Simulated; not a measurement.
# Dielectric response of BN (110) films, part 4 of 6

Wanted: ε of zincblende BN (110) by finite fields on slabs, and the band edges against the vacuum where run.

Plane-wave DFT, PBEsol, built-in PAW (the session's first sound run).

So far, gap on the k-mesh (eV): step 2 (relaxation, 10 atoms, units 5) 2.12; step 13 (single point, 12 atoms, units 6, field -0.05 V/Å) 2.34; step 15 (relaxation, 16 atoms, units 8) 2.40; step 16 (single point on the relaxed film, 16 atoms, units 8) 2.40; step 17 (single point, 16 atoms, units 8, field 0.05 V/Å) 2.35.

## Step 18: Atoms held, 16 atoms, units 8, field -0.05 V/Å

The input, input.yaml:

```yaml
crystal:
  lattice:
    - [2.55619101, 0.0, 0.0]
    - [0.0, 3.615, 0.0]
    - [0.0, 0.0, 26.946668549]
  atoms:
    - { symbol: B, position: [0.5, 0.5469121046, 0.3426591047] }
    - { symbol: "N", position: [0.0, 0.7305453439, 0.3347335538] }
    - { symbol: B, position: [0.0, -0.0020797158, 0.3797802487] }
    - { symbol: "N", position: [0.5, 0.2404387897, 0.3806463325] }
    - { symbol: B, position: [0.5, 0.4973770153, 0.4295137362] }
    - { symbol: "N", position: [0.0, 0.7464216227, 0.4291619674] }
    - { symbol: B, position: [0.0, -0.004729615, 0.4762333868] }
    - { symbol: "N", position: [0.5, 0.2451144543, 0.4762494229] }
    - { symbol: B, position: [0.5, 0.4952703871, 0.5237666123] }
    - { symbol: "N", position: [0.0, 0.7451144586, 0.5237505763] }
    - { symbol: B, position: [0.0, -0.0026229833, 0.5704862626] }
    - { symbol: "N", position: [0.5, 0.2464216182, 0.5708380325] }
    - { symbol: B, position: [0.5, 0.4979202823, 0.6202197513] }
    - { symbol: "N", position: [0.0, 0.7404387876, 0.6193536703] }
    - { symbol: B, position: [0.0, 0.0469121153, 0.6573408957] }
    - { symbol: "N", position: [0.5, 0.2305453346, 0.6652664462] }
kpoints:
  mp_grid: { grid: [10, 8, 1] }
hamiltonian:
  xc: pbesol
scf:
  occupations: { method: fixed }
  convergence: { dr2_threshold: 1.0e-10 }
efield:
  axis: 3
  dipole_correction: true
  ramp_position: 0.97
  ramp_width: 0.06
  amplitude: -0.05
output:
  write_potential: true
  write_density: true
  volumetric_format: npy
```

Started as:

```
> dft run input.yaml --threads 4 --pin off --max-ram 16384MiB --backend cpu --events-out ev --progress --plain --runs-dir out
```

Numbers of over 12 decimals in the logs are rounded to 6 here.

Output:

```text
[...]
Crystal: 16 atoms, lattice volume = 249.004 Å³
Basis set: ecut = 420 eV, 4891 PW (Γ)
Bands: 48, of which v1, the nominal top of the filled ones, is band 32 counted from 1 (31 counted from 0)
Symmetry: 2 space group operations
k-points: 30 of 80 (time reversal used)
[...]
k-point 0: bands = [... 28 lower, -0.7385, -0.3522, -0.0823, 0.1591, 4.5252, 5.2162, 5.7336, 6.0015, ... 12 higher]
  k-point 1: bands = [... 28 lower, -0.9446, -0.6403, -0.0460, 0.0696, 4.6357, 5.1901, 5.7355, 6.1500, ... 12 higher]
  k-point 2: bands = [... 28 lower, -1.4317, -1.3521, -0.1875, 0.0056, 4.8277, 5.0925, 5.9094, 6.6269, ... 12 higher]
  k-point 29: bands = [... 28 lower, -2.4392, -2.4069, -0.0303, 0.0550, 4.1442, 4.2329, 8.8214, 8.8647, ... 12 higher]
[key lines of the parts left out:]
SCF converged after 12 iterations
Free energy (F): -4267.070171 eV
Fermi energy:    0.159061 eV
Dipole field:    D = -0.016377 V/Å  (p = -0.022535 e·Å, saw-weighted, corrected)
```

It took 19 s on 4 threads of Arm Neoverse V1, shared host; peak memory 0.78 GiB.

The dipole is -0.0225 e·Å, and the gap on the mesh 2.351 eV.

## Step 19: Response with the atoms held, 16 atoms, units 8

This step: plane-wave DFT, PBEsol, built-in PAW; response to a field along the normal, atoms held.

Local field over the applied field, running mean. From the potentials at -0.05 and 0.05 V/Å; running mean over 1.278 Å, taken twice. Table of local field over applied field by z:

z (Å), local field over applied field and a bar from the least value:
```
      4.5      1.000 ##############################
      5.0      0.999 ##############################
      5.5      0.997 ##############################
      6.0      0.991 ##############################
      6.5      0.971 #############################
      7.0      0.919 ###########################
      7.5      0.805 #######################
      8.0      0.625 ################
      8.5      0.418 #########
      9.0      0.254 ###
      9.5      0.178 
     10.0      0.172 
     10.5      0.188 #
     11.0      0.198 #
     11.5      0.200 #
     12.0      0.201 #
     12.5      0.204 #
     13.0      0.208 #
     13.5      0.209 #
     14.0      0.208 #
     14.5      0.204 #
     15.0      0.200 #
     15.5      0.199 #
     16.0      0.197 #
     16.5      0.187 #
     17.0      0.171 
     17.5      0.182 
     18.0      0.268 ####
     18.5      0.439 ##########
     19.0      0.647 #################
     19.5      0.822 ########################
     20.0      0.927 ###########################
     20.5      0.975 #############################
     21.0      0.992 ##############################
     21.5      0.997 ##############################
     22.0      0.999 ##############################
     22.5      1.000 ##############################
```

The induced dipole is that of a conductor 8.83 Å thick.

## Step 20: Field on, atoms free, 16 atoms, units 8, field 0.05 V/Å

This step: plane-wave DFT, PBEsol, built-in PAW.

The same pair of relaxations in the field for this thickness.

input.yaml, as its differences from that of step 18:

```diff
@@ -34,3 +34,6 @@
   ramp_width: 0.06
-  amplitude: -0.05
+  amplitude: 0.05
+relax:
+  f_tol: 0.0006
+  max_steps: 70
 output:
```

Output:

```text
[...]
Crystal: 16 atoms, lattice volume = 249.004 Å³
Basis set: ecut = 420 eV, 4891 PW (Γ), exchange–correlation on 36×50×384 points (8 copies of the dense FFT grid, shifted against one another)
Bands: 48, of which v1, the nominal top of the filled ones, is band 32 counted from 1 (31 counted from 0)
Symmetry: 2 space group operations
k-points: 30 of 80 (time reversal used)
[...]
- { symbol: N, position: [0.5, 0.245081, 0.476239] }
    - { symbol: B, position: [0.5, 0.495292, 0.523777] }
    - { symbol: N, position: [0, 0.745126, 0.523741] }
    - { symbol: B, position: [0, -0.00255837, 0.570496] }
    - { symbol: N, position: [0.5, 0.246493, 0.570826] }
    - { symbol: B, position: [0.5, 0.498035, 0.620230] }
    - { symbol: N, position: [0, 0.740580, 0.619345] }
    - { symbol: B, position: [0, 0.047081, 0.657352] }
    - { symbol: N, position: [0.5, 0.230717, 0.665247] }
[key lines of the parts left out:]
SCF converged after 6 iterations
Free energy (F): -4267.070216 eV
Fermi energy:    0.155615 eV
Dipole field:    D = 0.017982 V/Å  (p = 0.024744 e·Å, saw-weighted, corrected)
```

Elapsed: 39 s, on 4 threads; peak memory 0.71 GiB; 2.6 min of CPU time.

Hardly anything moved in the relaxation; the energy changed by under 0.2 meV an atom.

The relaxation took 4 steps and lowered the energy by 5.6e-5 eV; the largest force on the free atoms ends at 5.1e-4 eV/Å.

The dipole is 0.0247 e·Å, and the gap on the mesh 2.370 eV.

## Step 21: Relaxing in the field, 16 atoms, units 8, field -0.05 V/Å

The opposite sign, again from the field-free geometry; the difference of the two cancels what relaxes without a field.

input.yaml, as its differences from that of step 20:

```diff
@@ -34,3 +34,3 @@
   ramp_width: 0.06
-  amplitude: 0.05
+  amplitude: -0.05
 relax:
```

Output:

```text
[...]
Crystal: 16 atoms, lattice volume = 249.004 Å³
Basis set: ecut = 420 eV, 4891 PW (Γ), exchange–correlation on 36×50×384 points (8 copies of the dense FFT grid, shifted against one another)
Bands: 48, of which v1, the nominal top of the filled ones, is band 32 counted from 1 (31 counted from 0)
Symmetry: 2 space group operations
k-points: 30 of 80 (time reversal used)
[...]
- { symbol: N, position: [0.5, 0.245126, 0.476259] }
    - { symbol: B, position: [0.5, 0.495251, 0.523758] }
    - { symbol: N, position: [0, 0.745081, 0.523761] }
    - { symbol: B, position: [0, -0.0026711, 0.570473] }
    - { symbol: N, position: [0.5, 0.246364, 0.570850] }
    - { symbol: B, position: [0.5, 0.497776, 0.620204] }
    - { symbol: N, position: [0, 0.740303, 0.619358] }
    - { symbol: B, position: [0, 0.046749, 0.657324] }
    - { symbol: N, position: [0.5, 0.230382, 0.665287] }
[key lines of the parts left out:]
SCF converged after 6 iterations
Free energy (F): -4267.070216 eV
Fermi energy:    0.155614 eV
Dipole field:    D = -0.017982 V/Å  (p = -0.024744 e·Å, saw-weighted, corrected)
```

Run time: 38 s. Hardware: 4 threads; peak memory 0.72 GiB; 2.5 min of CPU time.

No atom moved by 0.005 Å in the relaxation.

The relaxation took 4 steps and lowered the energy by 5.6e-5 eV; the largest force on the free atoms ends at 5.1e-4 eV/Å.

The dipole is -0.0247 e·Å, and the gap on the mesh 2.370 eV.

## Step 22: Response with the atoms relaxed, 16 atoms, units 8

This step: plane-wave DFT, PBEsol, built-in PAW; response to a field along the normal, atoms relaxed.

Local field over the applied field, running mean. From the potentials at -0.05 and 0.05 V/Å; running mean over 1.278 Å, taken twice. Table of local field over applied field by z:

z (Å), local field over applied field and a bar:
```
      4.5      1.000 ##############################
      5.0      0.999 ##############################
      5.5      0.997 ##############################
      6.0      0.991 ##############################
      6.5      0.971 #############################
      7.0      0.914 ###########################
      7.5      0.773 #######################
      8.0      0.592 #################
      8.5      0.399 ############
      9.0      0.224 ######
      9.5      0.068 #
     10.0      0.024 
     10.5      0.069 #
     11.0      0.128 ###
     11.5      0.141 ####
     12.0      0.132 ###
     12.5      0.132 ###
     13.0      0.139 ####
     13.5      0.142 ####
     14.0      0.138 ####
     14.5      0.131 ###
     15.0      0.133 ###
     15.5      0.140 ####
     16.0      0.126 ###
     16.5      0.061 #
     17.0      0.024 
     17.5      0.080 ##
     18.0      0.244 #######
     18.5      0.418 ############
     19.0      0.612 ##################
     19.5      0.791 ########################
     20.0      0.923 ############################
     20.5      0.975 #############################
     21.0      0.992 ##############################
     21.5      0.998 ##############################
     22.0      0.999 ##############################
     22.5      1.000 ##############################
```

The induced dipole is that of a conductor 9.69 Å thick.

## Step 23: Relaxing the film, 18 atoms, units 9

This step: plane-wave DFT, PBEsol, built-in PAW.

System of this step: BN (110), 9 units. The cell holds 18 atoms: 9 B and 9 N. Its edges and angles: a = 2.556 Å, b = 3.615 Å, c = 28.225 Å, α = 90.0°, β = 90.0°, γ = 90.0°. It derives from BN (zincblende BN). Vacuum lies along c.

The next thickness, treated alike, so that differences show the interior and the faces cancel.

The input, input.yaml:

```yaml
crystal:
  lattice:
    - [2.55619101, 0.0, 0.0]
    - [0.0, 3.615, 0.0]
    - [0.0, 0.0, 28.224764056]
  atoms:
    - { symbol: B, position: [0.5, 0.5, 0.3188689189] }
    - { symbol: "N", position: [0.0, 0.75, 0.3188689189] }
    - { symbol: B, position: [0.0, 0.0, 0.3641516892] }
    - { symbol: "N", position: [0.5, 0.25, 0.3641516892] }
    - { symbol: B, position: [0.5, 0.5, 0.4094344594] }
    - { symbol: "N", position: [0.0, 0.75, 0.4094344594] }
    - { symbol: B, position: [0.0, 0.0, 0.4547172297] }
    - { symbol: "N", position: [0.5, 0.25, 0.4547172297] }
    - { symbol: B, position: [0.5, 0.5, 0.5] }
    - { symbol: "N", position: [0.0, 0.75, 0.5] }
    - { symbol: B, position: [0.0, 0.0, 0.5452827703] }
    - { symbol: "N", position: [0.5, 0.25, 0.5452827703] }
    - { symbol: B, position: [0.5, 0.5, 0.5905655406] }
    - { symbol: "N", position: [0.0, 0.75, 0.5905655406] }
    - { symbol: B, position: [0.0, 0.0, 0.6358483108] }
    - { symbol: "N", position: [0.5, 0.25, 0.6358483108] }
    - { symbol: B, position: [0.5, 0.5, 0.6811310811] }
    - { symbol: "N", position: [0.0, 0.75, 0.6811310811] }
kpoints:
  mp_grid: { grid: [10, 8, 1] }
hamiltonian:
  xc: pbesol
scf:
  occupations: { method: fixed }
  convergence: { dr2_threshold: 1.0e-09 }
efield:
  axis: 3
  dipole_correction: true
  ramp_position: 0.97
  ramp_width: 0.06
relax:
  f_tol: 0.003
  max_steps: 100
output:
  write_potential: true
  write_density: true
  volumetric_format: npy
```

Output:

```text
[...]
Crystal: 18 atoms, lattice volume = 260.815 Å³
Basis set: ecut = 420 eV, 5127 PW (Γ), exchange–correlation on 36×50×384 points (8 copies of the dense FFT grid, shifted against one another)
Bands: 54, of which v1, the nominal top of the filled ones, is band 36 counted from 1 (35 counted from 0)
Symmetry: 2 space group operations
[...]
- { symbol: N, position: [0.5, 0.245536, 0.545203] }
    - { symbol: B, position: [0.5, 0.497954, 0.589865] }
    - { symbol: N, position: [-8.868510531609706e-19, 0.747004, 0.590226] }
    - { symbol: B, position: [1.5788335668002119e-18, -0.00162764, 0.637345] }
    - { symbol: N, position: [0.5, 0.240936, 0.636509] }
    - { symbol: B, position: [0.5, 0.547411, 0.672790] }
    - { symbol: N, position: [-3.920372749483101e-18, 0.731018, 0.680364] }
[key lines of the parts left out:]
SCF converged after 7 iterations
Free energy (F): -4800.904450 eV
Fermi energy:    0.635413 eV
Dipole field:    D = -0.000000 V/Å  (p = -0.000000 e·Å, saw-weighted, corrected)
Work function:   Φ+ = 6.7080 eV   Φ− = 6.7080 eV
```

The job ended after 85 s (4 threads; peak memory 0.8 GiB).

Step by step:

```csv
step,energy less that of the first step (eV),largest force component (eV/Å)
1,0.0000,4.9003
2,-1.7021,2.4826
3,-1.8099,1.3763
4,-2.1074,0.4535
5,-2.1344,0.0514
6,-2.1337,0.1041
7,-2.1348,0.0018
```

Relaxation step 6 was tried and not accepted.

Forces are held to the 2 operations that the run works with; a distortion that breaks them can't arise in this run.

The atoms that moved most (Å):

```csv
atom,dx,dy,dz,length
B17,0.000,0.171,-0.235,0.291
B1,0.000,0.171,0.235,0.291
N18,0.000,-0.069,-0.022,0.072
N2,0.000,-0.069,0.022,0.072
B15,0.000,-0.006,0.042,0.043
B3,0.000,-0.006,-0.042,0.043
N16,0.000,-0.033,0.019,0.038
N4,0.000,-0.033,-0.019,0.038
```

Final coordinates:

```xyz
18
Lattice="2.5562 0.0000 0.0000 0.0000 3.6150 0.0000 0.0000 0.0000 28.2248" Properties=species:S:1:pos:R:3
B     1.2781    1.9789    9.2354
N     0.0000    2.6426    9.0216
B     0.0000   -0.0059   10.2359
N     1.2781    0.8710   10.2594
B     1.2781    1.8001   11.5760
N     0.0000    2.7004   11.5658
B     0.0000   -0.0161   12.8354
N     1.2781    0.8876   12.8365
B     1.2781    1.7944   14.1124
N     0.0000    2.6970   14.1124
B     0.0000   -0.0161   15.3894
N     1.2781    0.8876   15.3882
B     1.2781    1.8001   16.6488
N     0.0000    2.7004   16.6590
B     0.0000   -0.0059   17.9889
N     1.2781    0.8710   17.9653
B     1.2781    1.9789   18.9893
N     0.0000    2.6426   19.2031
```

The relaxation took 7 steps and lowered the energy by 2.1 eV; the largest force on the free atoms ends at 0.0018 eV/Å.

The gap is 2.40 eV, with the valence edge 6.71 eV and the conduction edge 4.31 eV under the upper vacuum level.

## Step 24: The relaxed film, single point, 18 atoms, units 9

The next thickness, treated alike, so that differences show the interior and the faces cancel.

The input, input.yaml:

```yaml
crystal:
  lattice:
    - [2.55619101, 0.0, 0.0]
    - [0.0, 3.615, 0.0]
    - [0.0, 0.0, 28.224764056]
  atoms:
    - { symbol: B, position: [0.5, 0.547410963, 0.3272097817] }
    - { symbol: "N", position: [0.0, 0.7310183252, 0.3196357768] }
    - { symbol: B, position: [0.0, -0.0016276377, 0.3626553025] }
    - { symbol: "N", position: [0.5, 0.2409364204, 0.3634905836] }
    - { symbol: B, position: [0.5, 0.4979543859, 0.4101347504] }
    - { symbol: "N", position: [0.0, 0.7470037963, 0.4097741497] }
    - { symbol: B, position: [0.0, -0.0044552178, 0.4547563031] }
    - { symbol: "N", position: [0.5, 0.2455360784, 0.4547970381] }
    - { symbol: B, position: [0.5, 0.496385981, 0.4999999998] }
    - { symbol: "N", position: [0.0, 0.7460597944, 0.4999999996] }
    - { symbol: B, position: [0.0, -0.0044552176, 0.5452436972] }
    - { symbol: "N", position: [0.5, 0.2455360784, 0.5452029623] }
    - { symbol: B, position: [0.5, 0.4979543847, 0.5898652495] }
    - { symbol: "N", position: [0.0, 0.747003795, 0.5902258501] }
    - { symbol: B, position: [0.0, -0.0016276376, 0.6373446977] }
    - { symbol: "N", position: [0.5, 0.2409364199, 0.6365094164] }
    - { symbol: B, position: [0.5, 0.5474109632, 0.6727902183] }
    - { symbol: "N", position: [0.0, 0.7310183247, 0.6803642232] }
kpoints:
  mp_grid: { grid: [10, 8, 1] }
hamiltonian:
  xc: pbesol
scf:
  occupations: { method: fixed }
  convergence: { dr2_threshold: 1.0e-09 }
efield:
  axis: 3
  dipole_correction: true
  ramp_position: 0.97
  ramp_width: 0.06
output:
  eigenvalues: true
  write_potential: true
  write_density: true
  volumetric_format: npy
```

Output:

```text
[...]
Crystal: 18 atoms, lattice volume = 260.815 Å³
Basis set: ecut = 420 eV, 5127 PW (Γ)
Bands: 54, of which v1, the nominal top of the filled ones, is band 36 counted from 1 (35 counted from 0)
Symmetry: 2 space group operations
k-points: 30 of 80 (time reversal used)
[...]
k-point 1: bands = [... 32 lower, -0.3343, -0.1061, 0.4605, 0.6041, 5.0908, 5.6886, 6.1399, 6.5731, ... 14 higher]
  k-point 2: bands = [... 32 lower, -0.8621, -0.8371, 0.3616, 0.4940, 5.3172, 5.6082, 6.2995, 7.0170, ... 14 higher]
  k-point 29: bands = [... 32 lower, -2.0239, -1.8179, 0.4746, 0.5789, 4.6716, 4.7278, 9.2906, 9.3829, ... 14 higher]
[key lines of the parts left out:]
SCF converged after 9 iterations
Free energy (F): -4800.904504 eV
Fermi energy:    0.635467 eV
Dipole field:    D = -0.000000 V/Å  (p = -0.000000 e·Å, saw-weighted, corrected)
Work function:   Φ+ = 6.7079 eV   Φ− = 6.7080 eV
```

It took 21 s on 4 threads; peak memory 0.88 GiB.

The gap is 2.40 eV, with the valence edge 6.71 eV and the conduction edge 4.31 eV under the upper vacuum level.

## Step 25: Atoms held, 18 atoms, units 9, field 0.05 V/Å

input.yaml, as its differences from that of step 24:

```diff
@@ -30,3 +30,3 @@
   occupations: { method: fixed }
-  convergence: { dr2_threshold: 1.0e-09 }
+  convergence: { dr2_threshold: 1.0e-10 }
 efield:
@@ -36,4 +36,4 @@
   ramp_width: 0.06
+  amplitude: 0.05
 output:
-  eigenvalues: true
   write_potential: true
```

Output:

```text
[...]
Crystal: 18 atoms, lattice volume = 260.815 Å³
Basis set: ecut = 420 eV, 5127 PW (Γ)
Bands: 54, of which v1, the nominal top of the filled ones, is band 36 counted from 1 (35 counted from 0)
Symmetry: 2 space group operations
k-points: 30 of 80 (time reversal used)
[...]
k-point 0: bands = [... 32 lower, -0.1109, 0.1907, 0.5021, 0.6473, 4.9632, 5.7034, 6.1183, 6.4574, ... 14 higher]
  k-point 1: bands = [... 32 lower, -0.3347, -0.1045, 0.4497, 0.6150, 5.0889, 5.6872, 6.1330, 6.5721, ... 14 higher]
  k-point 2: bands = [... 32 lower, -0.8616, -0.8331, 0.3483, 0.5073, 5.3104, 5.6133, 6.2973, 7.0122, ... 14 higher]
  k-point 29: bands = [... 32 lower, -2.0260, -1.8149, 0.4547, 0.5987, 4.6410, 4.7582, 9.2827, 9.3901, ... 14 higher]
[key lines of the parts left out:]
SCF converged after 12 iterations
Free energy (F): -4800.905131 eV
Fermi energy:    0.647258 eV
Dipole field:    D = 0.017389 V/Å  (p = 0.025064 e·Å, saw-weighted, corrected)
```

The job ended after 25 s (4 threads; peak memory 0.86 GiB; 93 s of CPU time).

The dipole is 0.0251 e·Å, and the gap on the mesh 2.360 eV.

## Step 26: Atoms held, 18 atoms, units 9, field -0.05 V/Å

input.yaml, as its differences from that of step 25:

```diff
@@ -36,3 +36,3 @@
   ramp_width: 0.06
-  amplitude: 0.05
+  amplitude: -0.05
 output:
```

Output:

```text
[...]
Crystal: 18 atoms, lattice volume = 260.815 Å³
Basis set: ecut = 420 eV, 5127 PW (Γ)
Bands: 54, of which v1, the nominal top of the filled ones, is band 36 counted from 1 (35 counted from 0)
Symmetry: 2 space group operations
k-points: 30 of 80 (time reversal used)
[...]
k-point 0: bands = [... 32 lower, -0.1109, 0.1907, 0.5021, 0.6473, 4.9632, 5.7034, 6.1183, 6.4574, ... 14 higher]
  k-point 1: bands = [... 32 lower, -0.3347, -0.1045, 0.4497, 0.6150, 5.0889, 5.6872, 6.1330, 6.5721, ... 14 higher]
  k-point 2: bands = [... 32 lower, -0.8616, -0.8331, 0.3483, 0.5073, 5.3104, 5.6133, 6.2973, 7.0122, ... 14 higher]
  k-point 29: bands = [... 32 lower, -2.0260, -1.8149, 0.4547, 0.5987, 4.6410, 4.7582, 9.2827, 9.3901, ... 14 higher]
[key lines of the parts left out:]
SCF converged after 12 iterations
Free energy (F): -4800.905131 eV
Fermi energy:    0.647258 eV
Dipole field:    D = -0.017390 V/Å  (p = -0.025065 e·Å, saw-weighted, corrected)
```

Wall time 24 s (4 threads); peak memory 0.87 GiB; 93 s of CPU time.

The dipole is -0.0251 e·Å, and the gap on the mesh 2.360 eV.

(Part 4 of 6 ends here.)

[Logs are printed without paths, hosts, clocks, repeated set-up lines and the standing remarks that a program may print on its own settings, such as how far it seeks lower states.]

[Hosts, paths, dates, database ids (printed as entryN), source tags and the programs' standing remarks are cut or masked in the printed files.]

[Maps of the electrostatic potential energy from the program leave out the sawtooth potential of an applied field or a dipole correction, so their vacuum need not be flat; planar profiles and work functions include it.]
